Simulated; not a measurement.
# How the conductance of NiSi2/Si/NiSi2 changes with thickness, part 5 of 6

How fast does the current through NiSi2/Si/NiSi2 fall with each added layer? Both electrodes are NiSi2 fluorite(111); the barrier is Si diamond(111) (whole bilayers). In the first transport cell, after relaxation, the nearest pair of electrode and barrier is Si–Si at 2.36 Å, along the normal, at the lower face and Si–Si at 2.36 Å, along the normal, at the upper one. All share a net of side 3.84 Å, which strains the lower electrode by +0.0 % and the barrier by -0.7 %, against typed lattice constants near PBE's. The first steps treat the bulk electrodes alone.

PBE DFT, plane waves, PAW files (the session's first sound run).

So far, transmission at the Fermi level (a spin, zone mean): step 4 (the open system: T(E)) 0.100; step 5 (conductance on a fine mesh, atomic planes in the barrier 4, gap between the …) 0.189; step 6 (conductance, 56 atoms) 0.119. Also channels of the lower lead: step 4 1.16; step 6 1.06.

## 7. Conductance, atomic planes in the barrier 8, gap between the electrodes 15.03 Å

Level of this step: PBE DFT, plane waves, PAW files; ballistic transmission by layer matching between semi-infinite leads.

System of this step: NiSi2/Si/NiSi2. The cell holds 58 atoms: 42 Si and 16 Ni. Cell: a = 3.840 Å, b = 3.840 Å, c = 79.760 Å, α = 90.0°, β = 90.0°, γ = 120.0°. Regions: left electrode, 25 atoms (17 Si and 8 Ni); barrier, 8 atoms (8 Si); right electrode, 25 atoms (17 Si and 8 Ni). Vacuum lies along c.

Barrier layers are added or taken out in the middle, and the relaxed faces stay.

input.yaml

```yaml
crystal:
  lattice:
    - [3.84, 0.0, 0.0]
    - [-1.92, 3.3255375505, 0.0]
    - [0.0, 0.0, 79.7595518987]
  atoms:
    - { symbol: Si, position: [0.0, 0.0, 0.0877637829] }
    - { symbol: Si, position: [0.66666667, 0.33333333, 0.1073440995] }
    - { symbol: Ni, position: [0.0, 0.0, 0.1173806983] }
    - { symbol: Si, position: [0.33333333, 0.66666667, 0.127417297] }
    - { symbol: Si, position: [0.0, 0.0, 0.1469976136] }
    - { symbol: Ni, position: [0.33333333, 0.66666667, 0.1570342124] }
    - { symbol: Si, position: [0.66666667, 0.33333333, 0.1670708112] }
    - { symbol: Si, position: [0.33333333, 0.66666667, 0.1866511277] }
    - { symbol: Ni, position: [0.66666667, 0.33333333, 0.1966877265] }
    - { symbol: Si, position: [0.0, 0.0, 0.2067243253] }
    - { symbol: Si, position: [0.66666667, 0.33333333, 0.2263046418] }
    - { symbol: Ni, position: [0.0, 0.0, 0.2363412406] }
    - { symbol: Si, position: [0.33333333, 0.66666667, 0.2463778394] }
    - { symbol: Si, position: [0.0, 0.0, 0.2659581559] }
    - { symbol: Ni, position: [0.33333333, 0.66666667, 0.2759947547] }
    - { symbol: Si, position: [0.66666667, 0.33333333, 0.2860313535] }
    - { symbol: Si, position: [0.33333333, 0.66666667, 0.3056116701] }
    - { symbol: Ni, position: [0.66666667, 0.33333333, 0.3156482688] }
    - { symbol: Si, position: [0.0, 0.0, 0.3256848676] }
    - { symbol: Si, position: [0.66666667, 0.33333333, 0.3452651842] }
    - { symbol: Ni, position: [0.0, 0.0, 0.3553017829] }
    - { symbol: Si, position: [0.33333333, 0.66666667, 0.3653383817] }
    - { symbol: Si, position: [0.0, 0.0, 0.3849186983] }
    - { symbol: Ni, position: [0.33333333, 0.66666667, 0.394955297] }
    - { symbol: Si, position: [0.66666667, 0.33333333, 0.4057976516] }
    - { symbol: Si, position: [0.66666667, 0.33333333, 0.4353705682] }
    - { symbol: Si, position: [0.0, 0.0, 0.4453171808] }
    - { symbol: Si, position: [0.0, 0.0, 0.4750741791] }
    - { symbol: Si, position: [0.33333333, 0.66666667, 0.4851214605] }
    - { symbol: Si, position: [0.33333333, 0.66666667, 0.5148784554] }
    - { symbol: Si, position: [0.66666667, 0.33333333, 0.5249257368] }
    - { symbol: Si, position: [0.66666667, 0.33333333, 0.5546827317] }
    - { symbol: Si, position: [0.0, 0.0, 0.5646293789] }
    - { symbol: Si, position: [0.0, 0.0, 0.5942023231] }
    - { symbol: Ni, position: [0.33333333, 0.66666667, 0.605044703] }
    - { symbol: Si, position: [0.66666667, 0.33333333, 0.6150813017] }
    - { symbol: Si, position: [0.33333333, 0.66666667, 0.6346616183] }
    - { symbol: Ni, position: [0.66666667, 0.33333333, 0.6446982171] }
    - { symbol: Si, position: [0.0, 0.0, 0.6547348158] }
    - { symbol: Si, position: [0.66666667, 0.33333333, 0.6743151324] }
    - { symbol: Ni, position: [0.0, 0.0, 0.6843517312] }
    - { symbol: Si, position: [0.33333333, 0.66666667, 0.6943883299] }
    - { symbol: Si, position: [0.0, 0.0, 0.7139686465] }
    - { symbol: Ni, position: [0.33333333, 0.66666667, 0.7240052453] }
    - { symbol: Si, position: [0.66666667, 0.33333333, 0.7340418441] }
    - { symbol: Si, position: [0.33333333, 0.66666667, 0.7536221606] }
    - { symbol: Ni, position: [0.66666667, 0.33333333, 0.7636587594] }
    - { symbol: Si, position: [0.0, 0.0, 0.7736953582] }
    - { symbol: Si, position: [0.66666667, 0.33333333, 0.7932756747] }
    - { symbol: Ni, position: [0.0, 0.0, 0.8033122735] }
    - { symbol: Si, position: [0.33333333, 0.66666667, 0.8133488723] }
    - { symbol: Si, position: [0.0, 0.0, 0.8329291888] }
    - { symbol: Ni, position: [0.33333333, 0.66666667, 0.8429657876] }
    - { symbol: Si, position: [0.66666667, 0.33333333, 0.8530023864] }
    - { symbol: Si, position: [0.33333333, 0.66666667, 0.872582703] }
    - { symbol: Ni, position: [0.66666667, 0.33333333, 0.8826193017] }
    - { symbol: Si, position: [0.0, 0.0, 0.8926559005] }
    - { symbol: Si, position: [0.66666667, 0.33333333, 0.9122362171] }
kpoints:
  mp_grid: { grid: [8, 8, 1] }
scf:
  occupations: { method: fermi_dirac, width: 0.1 }
  max_iter: 150
hamiltonian:
  xc: pbe
output:
  transmission:
    kmesh: [24, 24]
    e_range: [-0.26, 0.27]
    de: 0.0375
    leads: [[10, 13], [44, 47]]
```

The run is started by

```
dft run input.yaml --threads 8 --pin off --max-ram 24576MiB --backend cpu --events-out ev --progress --plain --runs-dir out
```

Numbers of over 12 decimals in the logs are rounded to 6 here.

The program printed:

```text
[...]
Crystal: 58 atoms, lattice volume = 1018.535 Å³
Basis set: ecut = 420 eV, 19863 PW (Γ)
Bands: 286, of which v1, the nominal top of the filled ones, is band 228 counted from 1 (227 counted from 0)
Symmetry: 12 space group operations
[...]
k-points: 10 of 64
[...]
channels       : 1.060764e0 a spin
[...]
slowest decay  : 0.0359 /Å at (0.2083, 0.1667)
[...]
filled         : 20.4 meV under the level at which it is neutral
    channels       : 1.060764e0 a spin
[...]
slowest decay  : 0.0359 /Å at (0.2083, 0.1667)
  junction   : crystal 0 to crystal 1, 20.43 to 59.33 Å
    transmission   : 7.667588e-2 a spin
[...]
resistance     : 2.1263e-2 Ω µm² beyond half of each lead's own
[key lines of the parts left out:]
SCF converged after 11 iterations
Free energy (F): -120153.458572 eV
Fermi energy:    8.524184 eV
```

Run time: 3.3 min. Hardware: 8 threads of Arm Neoverse V2, shared host; peak memory 12 GiB; 21 min of CPU time.

One spin. Table of transmission, zone mean by energy, zero at the Fermi level:

| energy (eV) | transmission, zone mean |
| --- | --- |
| -0.260 | 0.0543 |
| -0.223 | 0.0519 |
| -0.185 | 0.0790 |
| -0.147 | 0.0901 |
| -0.110 | 0.0994 |
| -0.072 | 0.0851 |
| -0.035 | 0.0760 |
| 0.003 | 0.0767 |
| 0.040 | 0.0643 |
| 0.077 | 0.0438 |
| 0.115 | 0.0518 |
| 0.152 | 0.0577 |
| 0.190 | 0.0628 |
| 0.228 | 0.0528 |
| 0.265 | 0.0557 |

G = 4.4e13 S/m² (1/G = 0.0228 Ω µm²), 0.60 times the step before of this kind. The largest error estimate is 35 %, from the mesh across the current. In the worse lead the potential repeats within 8.9 meV, which the program lets pass, though it still puts 15 % of error on the junction's conductance through them.

## 8. Conductance, atomic planes in the barrier 12, gap between the electrodes 21.38 Å

System of this step: NiSi2/Si/NiSi2. The cell holds 62 atoms: 46 Si and 16 Ni. Its edges and angles: a = 3.840 Å, b = 3.840 Å, c = 86.109 Å, α = 90.0°, β = 90.0°, γ = 120.0°. Regions: left electrode, 25 atoms (17 Si and 8 Ni); barrier, 12 atoms (12 Si); right electrode, 25 atoms (17 Si and 8 Ni). Vacuum lies along c.

Barrier layers are added or taken out in the middle, and the relaxed faces stay.

input.yaml

```yaml
crystal:
  lattice:
    - [3.84, 0.0, 0.0]
    - [-1.92, 3.3255375505, 0.0]
    - [0.0, 0.0, 86.10909438]
  atoms:
    - { symbol: Si, position: [0.0, 0.0, 0.0812922265] }
    - { symbol: Si, position: [0.66666667, 0.33333333, 0.0994287228] }
    - { symbol: Ni, position: [0.0, 0.0, 0.1087252393] }
    - { symbol: Si, position: [0.33333333, 0.66666667, 0.1180217559] }
    - { symbol: Si, position: [0.0, 0.0, 0.1361582522] }
    - { symbol: Ni, position: [0.33333333, 0.66666667, 0.1454547688] }
    - { symbol: Si, position: [0.66666667, 0.33333333, 0.1547512853] }
    - { symbol: Si, position: [0.33333333, 0.66666667, 0.1728877817] }
    - { symbol: Ni, position: [0.66666667, 0.33333333, 0.1821842982] }
    - { symbol: Si, position: [0.0, 0.0, 0.1914808148] }
    - { symbol: Si, position: [0.66666667, 0.33333333, 0.2096173111] }
    - { symbol: Ni, position: [0.0, 0.0, 0.2189138276] }
    - { symbol: Si, position: [0.33333333, 0.66666667, 0.2282103442] }
    - { symbol: Si, position: [0.0, 0.0, 0.2463468405] }
    - { symbol: Ni, position: [0.33333333, 0.66666667, 0.2556433571] }
    - { symbol: Si, position: [0.66666667, 0.33333333, 0.2649398736] }
    - { symbol: Si, position: [0.33333333, 0.66666667, 0.28307637] }
    - { symbol: Ni, position: [0.66666667, 0.33333333, 0.2923728865] }
    - { symbol: Si, position: [0.0, 0.0, 0.3016694031] }
    - { symbol: Si, position: [0.66666667, 0.33333333, 0.3198058994] }
    - { symbol: Ni, position: [0.0, 0.0, 0.3291024159] }
    - { symbol: Si, position: [0.33333333, 0.66666667, 0.3383989325] }
    - { symbol: Si, position: [0.0, 0.0, 0.3565354288] }
    - { symbol: Ni, position: [0.33333333, 0.66666667, 0.3658319454] }
    - { symbol: Si, position: [0.66666667, 0.33333333, 0.3758748026] }
    - { symbol: Si, position: [0.66666667, 0.33333333, 0.4032670612] }
    - { symbol: Si, position: [0.0, 0.0, 0.412480227] }
    - { symbol: Si, position: [0.0, 0.0, 0.4400429933] }
    - { symbol: Si, position: [0.33333333, 0.66666667, 0.4493494048] }
    - { symbol: Si, position: [0.33333333, 0.66666667, 0.476912168] }
    - { symbol: Si, position: [0.66666667, 0.33333333, 0.4862185794] }
    - { symbol: Si, position: [0.66666667, 0.33333333, 0.5137813426] }
    - { symbol: Si, position: [0.0, 0.0, 0.5230877541] }
    - { symbol: Si, position: [0.0, 0.0, 0.5506505173] }
    - { symbol: Si, position: [0.33333333, 0.66666667, 0.5599569287] }
    - { symbol: Si, position: [0.33333333, 0.66666667, 0.5875196919] }
    - { symbol: Si, position: [0.66666667, 0.33333333, 0.5967328898] }
    - { symbol: Si, position: [0.66666667, 0.33333333, 0.624125174] }
    - { symbol: Ni, position: [0.0, 0.0, 0.6341680546] }
    - { symbol: Si, position: [0.33333333, 0.66666667, 0.6434645712] }
    - { symbol: Si, position: [0.0, 0.0, 0.6616010675] }
    - { symbol: Ni, position: [0.33333333, 0.66666667, 0.6708975841] }
    - { symbol: Si, position: [0.66666667, 0.33333333, 0.6801941006] }
    - { symbol: Si, position: [0.33333333, 0.66666667, 0.6983305969] }
    - { symbol: Ni, position: [0.66666667, 0.33333333, 0.7076271135] }
    - { symbol: Si, position: [0.0, 0.0, 0.71692363] }
    - { symbol: Si, position: [0.66666667, 0.33333333, 0.7350601264] }
    - { symbol: Ni, position: [0.0, 0.0, 0.7443566429] }
    - { symbol: Si, position: [0.33333333, 0.66666667, 0.7536531595] }
    - { symbol: Si, position: [0.0, 0.0, 0.7717896558] }
    - { symbol: Ni, position: [0.33333333, 0.66666667, 0.7810861724] }
    - { symbol: Si, position: [0.66666667, 0.33333333, 0.7903826889] }
    - { symbol: Si, position: [0.33333333, 0.66666667, 0.8085191852] }
    - { symbol: Ni, position: [0.66666667, 0.33333333, 0.8178157018] }
    - { symbol: Si, position: [0.0, 0.0, 0.8271122183] }
    - { symbol: Si, position: [0.66666667, 0.33333333, 0.8452487147] }
    - { symbol: Ni, position: [0.0, 0.0, 0.8545452312] }
    - { symbol: Si, position: [0.33333333, 0.66666667, 0.8638417478] }
    - { symbol: Si, position: [0.0, 0.0, 0.8819782441] }
    - { symbol: Ni, position: [0.33333333, 0.66666667, 0.8912747607] }
    - { symbol: Si, position: [0.66666667, 0.33333333, 0.9005712772] }
    - { symbol: Si, position: [0.33333333, 0.66666667, 0.9187077735] }
kpoints:
  mp_grid: { grid: [8, 8, 1] }
scf:
  occupations: { method: fermi_dirac, width: 0.1 }
  max_iter: 150
hamiltonian:
  xc: pbe
output:
  transmission:
    kmesh: [24, 24]
    e_range: [-0.26, 0.27]
    de: 0.0375
    leads: [[10, 13], [48, 51]]
```

The program printed:

```text
[...]
Crystal: 62 atoms, lattice volume = 1099.619 Å³
Basis set: ecut = 420 eV, 21419 PW (Γ)
Bands: 298, of which v1, the nominal top of the filled ones, is band 236 counted from 1 (235 counted from 0)
Symmetry: 12 space group operations
[...]
k-points: 10 of 64
[...]
channels       : 1.060764e0 a spin
[...]
slowest decay  : 0.0361 /Å at (0.2083, 0.1667)
[...]
filled         : 20.2 meV under the level at which it is neutral
    channels       : 1.060764e0 a spin
[...]
slowest decay  : 0.0361 /Å at (0.2083, 0.1667)
  junction   : crystal 0 to crystal 1, 20.43 to 65.68 Å
    transmission   : 2.176335e-2 a spin
[...]
resistance     : 7.8946e-2 Ω µm² beyond half of each lead's own
[key lines of the parts left out:]
SCF converged after 12 iterations
Free energy (F): -122696.689604 eV
Fermi energy:    8.364343 eV
```

It took 3.6 min on 8 threads; peak memory 13 GiB; 23 min of CPU time.

One spin. Table of transmission, zone mean by energy, zero at the Fermi level:

| energy (eV) | transmission, zone mean |
| --- | --- |
| -0.260 | 0.0139 |
| -0.223 | 0.0116 |
| -0.185 | 0.0161 |
| -0.147 | 0.0371 |
| -0.110 | 0.0324 |
| -0.072 | 0.0276 |
| -0.035 | 0.0218 |
| 0.003 | 0.0218 |
| 0.040 | 0.0135 |
| 0.077 | 0.0179 |
| 0.115 | 0.00856 |
| 0.152 | 0.00947 |
| 0.190 | 0.0104 |
| 0.228 | 0.00795 |
| 0.265 | 0.00865 |

G = 1.2e13 S/m² (1/G = 0.0805 Ω µm²), 0.28 times the step before of this kind. The largest error estimate is 100 %, from the leads' potential steps. In the worse lead the potential repeats within 9 meV, which the program lets pass, though it still puts 100 % of error on the junction's conductance through them.

(Part 5 of 6 ends here.)

[Logs are printed without paths, hosts, clocks, repeated set-up lines and the standing remarks that a program may print on its own settings, such as how far it seeks lower states.]

[Hosts, paths, dates, database ids (printed as entryN), source tags and the programs' standing remarks are cut or masked in the printed files.]
